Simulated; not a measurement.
# The potential step between two gates: blue phosphorene under 1T-ZrO2, AB

Two oppositely charged gates put a neutral stack in a displacement field D. The voltage between them is D/ε₀ times an electrical distance, shorter than the real one because the stack screens.

How it was computed: unnamed code, plane waves with PAW datasets (the program's set soft_2), LDA; isolated slab, charged sheets 6 Å from the outer atoms behind model barriers, atoms held. Voltages count from the uncharged case.

```
  run  D/ε₀ (V/nm)  step in an electron's potential, upper less lower gate (eV)
run 1       −3.619                                                       −4.027
run 2       −1.810                                                       −2.014
run 3        0.000                                                        0.000
run 4        1.810                                                        2.013
run 5        3.619                                                        4.024
run 6        5.428                                                            ?
```

**Question.** What value belongs in the row marked “?”, and how far can the other rows tell?

A least-squares line through the 5 rows shown has slope 1.1123 and intercept −0.0008; no row lies more than 0.001 eV off it. The size of the slope, 1.112 nm, is the electrical distance; the sheets are 1.787 nm apart, and screening reaches beyond the outer atoms. At 5.428 it gives 1.1123 × 5.428 + (−0.0008) = 6.037 eV, beyond the rows fitted. Rounding and scatter of the rows alone allow about ±0.002 eV there.

The run itself gives 6.032 eV: a miss of −0.005 eV, or 0.1 % of the value. Screening stays linear to within 1 % over this range.

Caveats: The gates are model sheets, not atoms.

Wall times in the study that this comes from, which may hold more runs than are used here (LDA, ZrP2O2, 5 atoms, cutoff 420 eV), all on 4 threads of Arm Neoverse V1, shared host:

| run | k-mesh | runs | wall time |
| --- | --- | --- | --- |
| cell relaxation | 12×12×1 | 1 | 54 s |
| SCF, bands and DOS | 54×54×1 | 3 | 1.7 to 2 min each |
| SCF and bands | 54×54×1 | 3 | 1.9 to 2.1 min each |

[Logs are printed without paths, hosts, clocks, repeated set-up lines and the standing remarks that a program may print on its own settings, such as how far it seeks lower states.]
